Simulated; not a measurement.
# Si (6H polytype, cell built by hand): band edges, effective masses and transport, part 3 of 4

How do electrons and holes move in Si (6H polytype, cell built by hand)? Find the band edges, their curvature and the transport coefficients against doping.

DFT r2SCAN, scalar-relativistic, plane waves, PAW; PAW set soft_1.

So far, gap on the ground-state mesh (eV): step 2 (a first look on a coarse mesh) 0.752; step 3 (relaxing cell and atoms, k-mesh 9×9×2, smearing width 0.02 eV) 0.775. The relaxed cell has a = 3.843, c = 18.906 Å (conventional setting).

This is not the structure that Si takes at ambient pressure and room temperature (diamond type); it is a model or a phase of other conditions.

### 5. Bands over the whole zone

Transport needs the bands over the whole zone. They are solved at fixed density on 12×12×2 points, with empty bands.

File input.yaml:

```yaml
crystal:
  lattice:
    - [3.8433037629, 0.0, 0.0]
    - [-1.9216518814, 3.3283986931, 0.0]
    - [0.0, 0.0, 18.9056125279]
  atoms:
    - { symbol: Si, position: [0.0, 0.0, 0.6871783033] }
    - { symbol: Si, position: [0.3333333333, 0.6666666667, 0.8546494995] }
    - { symbol: Si, position: [0.6666666667, 0.3333333333, 0.0207985033] }
    - { symbol: Si, position: [0.0, 0.0, 0.1871783033] }
    - { symbol: Si, position: [0.6666666667, 0.3333333333, 0.3546494995] }
    - { symbol: Si, position: [0.3333333333, 0.6666666667, 0.5207985033] }
    - { symbol: Si, position: [0.0, 0.0, 0.8128216967] }
    - { symbol: Si, position: [0.3333333333, 0.6666666667, 0.9792014967] }
    - { symbol: Si, position: [0.6666666667, 0.3333333333, 0.1453505005] }
    - { symbol: Si, position: [0.0, 0.0, 0.3128216967] }
    - { symbol: Si, position: [0.6666666667, 0.3333333333, 0.4792014967] }
    - { symbol: Si, position: [0.3333333333, 0.6666666667, 0.6453505005] }
kpoints:
  mp_grid: { grid: [9, 9, 2] }
  band_path:
    path:
      - [[0.0, 0.0, 0.0], [0.5, 0.0, 0.0], [0.33333333, 0.33333333, 0.0], [0.0, 0.0, 0.0], [0.0, 0.0, 0.5], [0.5, 0.0, 0.5], [0.33333333, 0.33333333, 0.5], [0.0, 0.0, 0.5]]
      - [[0.5, 0.0, 0.5], [0.5, 0.0, 0.0]]
      - [[0.33333333, 0.33333333, 0.5], [0.33333333, 0.33333333, 0.0]]
    npoints: 8
hamiltonian:
  xc: r2scan
  pseudopotentials: { kind: paw, paw: { folder: soft_1 } }
scf:
  occupations: { method: gaussian, width: 0.01 }
  n_extra_bands: 18
output:
  eigenvalues: true
  boltztrap: { nscf_kmesh: [12, 12, 2] }
checkpoint:
  read: start.run
  write: ck
  compress: false
  write_wavefunctions: false
  write_every: 100000
```

Run with:

```console
$ dft run input.yaml --threads 4 --pin off --max-ram 10240MiB --backend cpu --events-out ev --progress --plain --runs-dir out
```

Numbers of over 12 decimals in the logs are rounded to 6 here.

Log:

```text
[...]
Crystal: 12 atoms, lattice volume = 241.841 Å³
Basis set: ecut = 500 eV, 6015 PW (Γ), exchange–correlation on 120×120×576 points (64 copies of the dense FFT grid, shifted against one another)
Bands: 42, of which v1, the nominal top of the filled ones, is band 24 counted from 1 (23 counted from 0)
Symmetry: 24 space group operations
[...]
k-points: 24 of 162
[...]
SCF iter   2: F=-7668.762318 eV  HF=-7668.762318 eV  |F-HF|=1.00e-10  |Δ(HF+E_count)|=   1.35e-6  Δρ=2.50e-7  dr2=2.04e-10  dr2_τ=4.79e-12  ethr=1.39e-12  ⟨swp⟩=9.5  Hψ=4895  notcnv=0
SCF 1 converged in 2 iterations: F = -7668.762318 eV  dr2 = 2.04e-10
[...]
NSCF: frozen V_eff on 75 k-points
[...]
SCF converged after 2 iterations
Free energy (F): -7668.762318 eV
[...]
Internal energy: -7668.762318 eV  (E = F + TS)
E sigma→0 (E₀):  -7668.762318 eV
Fermi energy:    6.546353 eV
[...]
--- Band table (eV; the first three rows and the last of 24) ---
  k-point 0: bands = [... 20 lower, 5.7152, 6.0424, 6.1590, 6.1590, 7.8288, 7.9985, 8.2294, 8.6746, ... 14 higher]
  k-point 1: bands = [... 20 lower, 6.0029, 6.0029, 6.0029, 6.0029, 7.8895, 7.8895, 8.4363, 8.4363, ... 14 higher]
  k-point 2: bands = [... 20 lower, 5.3911, 5.4602, 5.8223, 5.9573, 8.2794, 8.3642, 8.7018, 8.8496, ... 14 higher]
  k-point 23: bands = [... 20 lower, 3.5381, 3.5381, 3.7848, 3.7848, 8.2246, 8.2246, 8.4227, 8.4227, ... 14 higher]
```

Run time: 42 s. Hardware: 4 threads of Intel Xeon at 2.50GHz (Skylake/Cascade Lake), shared host; peak memory 1.2 GiB; 2.4 min of CPU time.

Electronic bands along the path, in eV, zero at the Fermi level of the run; v1 is the highest filled band, c1 the lowest empty one:

| point | v4 | v3 | v2 | v1 | c1 | c2 | c3 | c4 |
| --- | --- | --- | --- | --- | --- | --- | --- | --- |
| Γ | -0.83 | -0.50 | -0.39 | -0.39 | 1.28 | 1.45 | 1.68 | 2.13 |
| halfway | -1.75 | -1.74 | -1.41 | -1.17 | 0.85 | 1.23 | 1.32 | 1.93 |
| M | -2.34 | -2.34 | -2.23 | -1.74 | 0.40 | 0.76 | 0.83 | 1.07 |
| halfway | -2.88 | -2.67 | -2.52 | -2.37 | 1.02 | 1.58 | 2.19 | 2.39 |
| K | -3.35 | -2.70 | -2.62 | -2.62 | 1.28 | 1.28 | 1.29 | 3.15 |
| halfway | -2.35 | -2.31 | -1.99 | -1.38 | 1.67 | 2.11 | 2.32 | 2.72 |
| Γ | -0.83 | -0.50 | -0.39 | -0.39 | 1.28 | 1.45 | 1.68 | 2.13 |
| halfway | -0.70 | -0.70 | -0.43 | -0.43 | 1.30 | 1.41 | 1.75 | 2.04 |
| A | -0.54 | -0.54 | -0.54 | -0.54 | 1.34 | 1.34 | 1.89 | 1.89 |
| halfway | -1.66 | -1.66 | -1.34 | -1.34 | 1.02 | 1.02 | 1.61 | 1.61 |
| L | -2.31 | -2.31 | -1.92 | -1.92 | 0.49 | 0.49 | 0.87 | 0.87 |
| halfway | -3.03 | -3.03 | -2.27 | -2.27 | 1.27 | 1.27 | 2.02 | 2.02 |
| H | -3.01 | -3.01 | -2.76 | -2.76 | 1.68 | 1.68 | 1.88 | 1.88 |
| halfway | -2.45 | -2.45 | -1.51 | -1.51 | 1.98 | 1.98 | 2.21 | 2.21 |
| A | -0.54 | -0.54 | -0.54 | -0.54 | 1.34 | 1.34 | 1.89 | 1.89 |
| jump to L | -2.31 | -2.31 | -1.92 | -1.92 | 0.49 | 0.49 | 0.87 | 0.87 |
| halfway | -2.57 | -2.22 | -2.12 | -1.79 | 0.42 | 0.62 | 0.85 | 1.07 |
| M | -2.34 | -2.34 | -2.23 | -1.74 | 0.40 | 0.76 | 0.83 | 1.07 |
| jump to H | -3.01 | -3.01 | -2.76 | -2.76 | 1.68 | 1.68 | 1.88 | 1.88 |
| halfway | -3.24 | -2.79 | -2.68 | -2.68 | 1.43 | 1.43 | 1.45 | 2.49 |
| K | -3.35 | -2.70 | -2.62 | -2.62 | 1.28 | 1.28 | 1.29 | 3.15 |

On this path the gap is indirect, 0.77 eV, with the valence top at Γ and the conduction bottom between Γ and M. The least direct gap is 1.67 eV.

### 6. Search between mesh points

An extremum need not lie on a mesh point. Small steps around each candidate give slope and curvature, and a Newton step moves towards the true extremum.

input.yaml, the sections that differ from step 5:

```yaml
kpoints:
  mp_grid: { grid: [9, 9, 2] }
output:
  eigenvalues: true
  eigenstates:
    kpoints:
      - [0.0, 0.416666667, 0.0]
      - [0.048112522, 0.392610405, 0.0]
      - [0.0, 0.458333333, 0.0]
      - [0.0, 0.416666667, 0.236670522]
      - [0.034020691, 0.429119104, 0.0]
      - [0.034020691, 0.370193539, 0.0]
      - [0.034020691, 0.399656321, 0.167351331]
      - [0.034020691, 0.399656321, -0.167351331]
      - [0.0, 0.446129449, 0.167351331]
      - [0.0, 0.446129449, -0.167351331]
      - [-0.048112522, 0.440722928, 0.0]
      - [0.0, 0.375, 0.0]
      - [0.0, 0.416666667, -0.236670522]
      - [-0.034020691, 0.40421423, 0.0]
      - [-0.034020691, 0.463139795, 0.0]
      - [-0.034020691, 0.433677012, -0.167351331]
      - [-0.034020691, 0.433677012, 0.167351331]
      - [0.0, 0.387203884, -0.167351331]
      - [0.0, 0.387203884, 0.167351331]
# crystal, hamiltonian, scf, checkpoint: as in step 5
```

Log:

```text
[...]
Crystal: 12 atoms, lattice volume = 241.841 Å³
Basis set: ecut = 500 eV, 6015 PW (Γ), exchange–correlation on 120×120×576 points (64 copies of the dense FFT grid, shifted against one another)
Bands: 42, of which v1, the nominal top of the filled ones, is band 24 counted from 1 (23 counted from 0)
Symmetry: 24 space group operations
[...]
k-points: 24 of 162
[...]
SCF iter   2: F=-7668.762318 eV  HF=-7668.762318 eV  |F-HF|=1.00e-10  |Δ(HF+E_count)|=   1.35e-6  Δρ=2.50e-7  dr2=2.04e-10  dr2_τ=4.79e-12  ethr=1.39e-12  ⟨swp⟩=9.5  Hψ=4895  notcnv=0
SCF 1 converged in 2 iterations: F = -7668.762318 eV  dr2 = 2.04e-10
[...]
SCF converged after 2 iterations
Free energy (F): -7668.762318 eV
[...]
Internal energy: -7668.762318 eV  (E = F + TS)
E sigma→0 (E₀):  -7668.762318 eV
Fermi energy:    6.546353 eV
[...]
--- Band table (eV; the first three rows and the last of 24) ---
  k-point 0: bands = [... 20 lower, 5.7152, 6.0424, 6.1590, 6.1590, 7.8288, 7.9985, 8.2294, 8.6746, ... 14 higher]
  k-point 1: bands = [... 20 lower, 6.0029, 6.0029, 6.0029, 6.0029, 7.8895, 7.8895, 8.4363, 8.4363, ... 14 higher]
  k-point 2: bands = [... 20 lower, 5.3911, 5.4602, 5.8223, 5.9573, 8.2794, 8.3642, 8.7018, 8.8496, ... 14 higher]
  k-point 23: bands = [... 20 lower, 3.5381, 3.5381, 3.7848, 3.7848, 8.2246, 8.2246, 8.4227, 8.4227, ... 14 higher]
```

It took 25 s on 4 threads; peak memory 1.1 GiB; 76 s of CPU time.

### 7. Search between mesh points

input.yaml, the sections that differ from step 6:

```yaml
output:
  eigenvalues: true
  eigenstates:
    kpoints:
      - [0.0, 0.426581932, 0.0]
      - [0.016037507, 0.418563178, 0.0]
      - [0.0, 0.44047082, 0.0]
      - [0.0, 0.426581932, 0.078890174]
      - [0.01134023, 0.430732744, 0.0]
      - [0.01134023, 0.411090889, 0.0]
      - [0.01134023, 0.420911816, 0.055783777]
      - [0.01134023, 0.420911816, -0.055783777]
      - [0.0, 0.436402859, 0.055783777]
      - [0.0, 0.436402859, -0.055783777]
      - [-0.016037507, 0.434600685, 0.0]
      - [0.0, 0.412693043, 0.0]
      - [0.0, 0.426581932, -0.078890174]
      - [-0.01134023, 0.422431119, 0.0]
      - [-0.01134023, 0.442072974, 0.0]
      - [-0.01134023, 0.432252047, -0.055783777]
      - [-0.01134023, 0.432252047, 0.055783777]
      - [0.0, 0.416761004, -0.055783777]
      - [0.0, 0.416761004, 0.055783777]
# crystal, kpoints, hamiltonian, scf, checkpoint: as in step 6
```

Log:

```text
[...]
Crystal: 12 atoms, lattice volume = 241.841 Å³
Basis set: ecut = 500 eV, 6015 PW (Γ), exchange–correlation on 120×120×576 points (64 copies of the dense FFT grid, shifted against one another)
Bands: 42, of which v1, the nominal top of the filled ones, is band 24 counted from 1 (23 counted from 0)
Symmetry: 24 space group operations
[...]
k-points: 24 of 162
[...]
--- Band table (eV; the first three rows and the last of 24) ---
  k-point 0: bands = [... 20 lower, 5.7152, 6.0424, 6.1590, 6.1590, 7.8288, 7.9985, 8.2294, 8.6746, ... 14 higher]
  k-point 1: bands = [... 20 lower, 6.0029, 6.0029, 6.0029, 6.0029, 7.8895, 7.8895, 8.4363, 8.4363, ... 14 higher]
  k-point 2: bands = [... 20 lower, 5.3911, 5.4602, 5.8223, 5.9573, 8.2794, 8.3642, 8.7018, 8.8496, ... 14 higher]
  k-point 23: bands = [... 20 lower, 3.5381, 3.5381, 3.7848, 3.7848, 8.2246, 8.2246, 8.4227, 8.4227, ... 14 higher]
[key lines of the parts left out:]
SCF converged after 2 iterations
Free energy (F): -7668.762318 eV
Fermi energy:    6.546353 eV
```

The job ended after 27 s (4 threads; peak memory 1.1 GiB; 77 s of CPU time).

### 8. Effective masses

Central differences along 13 directions give the curvature at each extremum. Two step lengths are used, which the caption names.

input.yaml, the sections that differ from step 7:

```yaml
output:
  eigenvalues: true
  eigenstates:
    kpoints:
      - [0.0, 0.423688647, 0.0]
      - [0.004893446, 0.421241924, 0.0]
      - [0.0, 0.427926496, 0.0]
      - [0.0, 0.423688647, 0.024071373]
      - [0.003460189, 0.424955164, 0.0]
      - [0.003460189, 0.418961941, 0.0]
      - [0.003460189, 0.421958552, 0.017021031]
      - [0.003460189, 0.421958552, -0.017021031]
      [... 151 more points cut here ...]
# crystal, kpoints, hamiltonian, scf, checkpoint: as in step 7
```

Log:

```text
[...]
Crystal: 12 atoms, lattice volume = 241.841 Å³
Basis set: ecut = 500 eV, 6015 PW (Γ), exchange–correlation on 120×120×576 points (64 copies of the dense FFT grid, shifted against one another)
Bands: 42, of which v1, the nominal top of the filled ones, is band 24 counted from 1 (23 counted from 0)
Symmetry: 24 space group operations
[...]
k-points: 24 of 162
[...]
SCF iter   2: F=-7668.762318 eV  HF=-7668.762318 eV  |F-HF|=1.00e-10  |Δ(HF+E_count)|=   1.35e-6  Δρ=2.50e-7  dr2=2.04e-10  dr2_τ=4.79e-12  ethr=1.39e-12  ⟨swp⟩=9.5  Hψ=4895  notcnv=0
SCF 1 converged in 2 iterations: F = -7668.762318 eV  dr2 = 2.04e-10
[...]
SCF converged after 2 iterations
Free energy (F): -7668.762318 eV
[...]
Internal energy: -7668.762318 eV  (E = F + TS)
E sigma→0 (E₀):  -7668.762318 eV
Fermi energy:    6.546353 eV
[...]
--- Band table (eV; the first three rows and the last of 24) ---
  k-point 0: bands = [... 20 lower, 5.7152, 6.0424, 6.1590, 6.1590, 7.8288, 7.9985, 8.2294, 8.6746, ... 14 higher]
  k-point 1: bands = [... 20 lower, 6.0029, 6.0029, 6.0029, 6.0029, 7.8895, 7.8895, 8.4363, 8.4363, ... 14 higher]
  k-point 2: bands = [... 20 lower, 5.3911, 5.4602, 5.8223, 5.9573, 8.2794, 8.3642, 8.7018, 8.8496, ... 14 higher]
  k-point 23: bands = [... 20 lower, 3.5381, 3.5381, 3.7848, 3.7848, 8.2246, 8.2246, 8.4227, 8.4227, ... 14 higher]
```

Wall time 77 s (4 threads); peak memory 1.6 GiB; 4.2 min of CPU time.

This step gave:

```
gap                             : 0.7724 eV
least direct gap at the extrema : 1.670 eV
```

Principal masses from central differences at 0.008 and 0.03 1/Å; none where several bands meet, where no mass tensor could be fitted or where the gap at the point is too small for a parabola. Band extrema:

| band | point | k1 | k2 | k3 | valleys in the zone | degeneracy | E - E_VBM (eV) | direct gap there (eV) | m1 (m_e) | m2 (m_e) | m3 (m_e) | DOS mass of one valley (m_e) | conductivity mass (m_e) | non-parabolicity (1/eV) |
| --- | --- | --- | --- | --- | --- | --- | --- | --- | --- | --- | --- | --- | --- | --- |
| conduction | Γ-M 0.85 | 0 | 0.4237 | 0 | 6 | 1 | 0.7724 | 2.069 | 0.124 | 1.16 | 1.97 | 0.657 | 0.318 | - |
| conduction | Γ | 0 | 0 | 0 | 1 | 1 | 1.67 | 1.67 | 0.128 | 0.128 | 1.64 | 0.3 | 0.185 | - |
| valence | Γ | 0 | 0 | 0 | 1 | 2 | 0 | 1.67 | - | - | - | - | - | - |

Cartesian directions of the cell. Directional masses, by row:

| band | point | branch from the edge | offset from the edge (eV) | m along 100 (m_e) | m along 010 (m_e) | m along 001 (m_e) | m along 110 (m_e) | m along 101 (m_e) | m along 011 (m_e) | m along 111 (m_e) |
| --- | --- | --- | --- | --- | --- | --- | --- | --- | --- | --- |
| conduction | Γ-M 0.85 | 1 | 0 | 0.124 | 1.99 | 1.16 | 0.233 | 0.224 | 1.44 | 0.318 |
| conduction | Γ | 1 | 0 | 0.128 | 0.128 | 1.64 | 0.128 | 0.238 | 0.238 | 0.185 |
| valence | Γ | 1 | 0 | 0.765 | 0.795 | 0.607 | 0.779 | 0.682 | 0.688 | 0.714 |
| valence | Γ | 2 | 0 | 0.132 | 0.132 | 0.607 | 0.132 | 0.217 | 0.217 | 0.178 |
| valence | Γ | 3 | 0.1166 | 0.669 | 0.668 | 0.0938 | 0.669 | 0.163 | 0.163 | 0.217 |

The band alignment (eV, zero at the valence-band maximum):

|  | energy (eV) |
| --- | --- |
| conduction Γ-M 0.85 | 0.77 |
| conduction Γ | 1.67 |
| valence Γ | 0.00 |
| valence Γ | 0.00 |
| valence Γ | -0.12 |

The refined gap is 0.772 eV, within a few meV of the value on the ground-state mesh.

(Continued in part 4 of 4.)

[Launcher and loader lines and one remark on files are left out of these logs.]

[Logs are printed without paths, hosts, clocks, repeated set-up lines and the standing remarks that a program may print on its own settings, such as how far it seeks lower states.]

[Hosts, paths, dates, database ids (printed as entryN), source tags and the programs' standing remarks are cut or masked in the printed files.]
